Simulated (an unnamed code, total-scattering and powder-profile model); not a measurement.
# Reading a pair distribution function

The sample is crystalline MoPbS2N. Simulated PDF in the usual small-box form: Gaussian pair peaks weighted by bi bj/⟨b⟩² (atomic numbers for X-rays), the baseline −4πρ₀r, resolution damping and a Fourier cut at Qmax. Settings: X-ray weights (bi = Z), Uiso Pb 0.0087, Mo 0.009, S 0.0144, N 0.0197 Å², Qmax 18 Å⁻¹, Qdamp 0.06 Å⁻¹, Qbroad 0.017 Å⁻¹, δ₂ 2 Å², r up to 12.0 Å.

r in Å, G in Å⁻²: 1.00 -0.7, 1.20 -0.8, 1.40 -0.9, 1.60 -1.1, 1.80 -1.0, 2.00 -1.0, 2.20 -1.4, 2.40 -0.4, 2.60 -1.0, 2.80 -1.6, 3.00 0.8, 3.20 1.3, 3.40 -1.0, 3.60 -1.1, 3.80 3.8, 4.00 6.1, 4.20 -1.3, 4.40 -2.0, 4.60 -1.9, 4.80 0.1, 5.00 0.9, 5.20 -1.5, 5.40 -1.8, 5.60 -1.5, 5.80 0.3, 6.00 -0.1, 6.20 3.9, 6.40 0.0, 6.60 0.5, 6.80 1.7, 7.00 -1.3, 7.20 -3.4, 7.40 -3.1, 7.60 -1.0, 7.80 4.3, 8.00 9.3, 8.20 -0.3, 8.40 -3.3, 8.60 -3.6, 8.80 -2.7, 9.00 0.5, 9.20 0.1, 9.40 -2.0, 9.60 1.6, 9.80 1.0, 10.00 -2.1, 10.20 1.2, 10.40 3.1, 10.60 2.9, 10.80 -0.3, 11.00 0.2, 11.20 -3.1, 11.40 -3.3, 11.60 2.0, 11.80 0.3, 12.00 -2.9

**Question.** Assign the peaks at low r and give the coordination.

| maximum (Å) | G (Å⁻²) | heaviest pairs near it |
| --- | --- | --- |
| 2.44 | -0.4 | Mo–S 2.458 Å, 4 per Mo on average |
| 3.11 | 1.9 | Pb–S 3.113 Å, 8 per Pb on average |
| 3.94 | 7.0 | Pb–Mo 3.966 Å, 8 per Pb on average; Pb–Pb 3.820 Å, 2 per Pb on average |

Weights bi bj/⟨b⟩² an atom pair: Pb–Pb 6.33, Pb–Mo 3.24, Pb–S 1.23, Pb–N 0.54, Mo–Mo 1.66, Mo–S 0.63, Mo–N 0.28, S–S 0.24, S–N 0.11, N–N 0.05.

Further pairs under 3.3 Å, not among the heaviest above: Mo–N 1.910 Å, 2 per Mo; S–N 3.113 Å, 4 per S.

Below the shortest distance G follows −4πρ₀r with ρ₀ = 0.0542 Å⁻³, a slope of -0.681 Å⁻³. The cut at Qmax adds ripples of period 2π/Qmax = 0.35 Å.

The structure:

Space group P4/mmm (no. 123), a = 4.9158 Å, c = 3.8195 Å.

| site | atom | x | y | z |
| --- | --- | --- | --- | --- |
| 1a | Pb | 0 | 0 | 0 |
| 1d | Mo | 1/2 | 1/2 | 1/2 |
| 2e | S | 1/2 | 0 | 1/2 |
| 1c | N | 1/2 | 1/2 | 0 |

The structure is made up (other elements in a known structure type) and was relaxed with DFT (r2SCAN) in that symmetry; it need not be stable.

Cost of the run (unnamed code, cell relaxation, r2SCAN, MoPbS2N, 5 atoms, k-mesh 6×6×6, cutoff 500 eV): 32 s of wall time on 4 threads of Arm Neoverse V1, shared host.

[A formula made up here can match a known compound.]
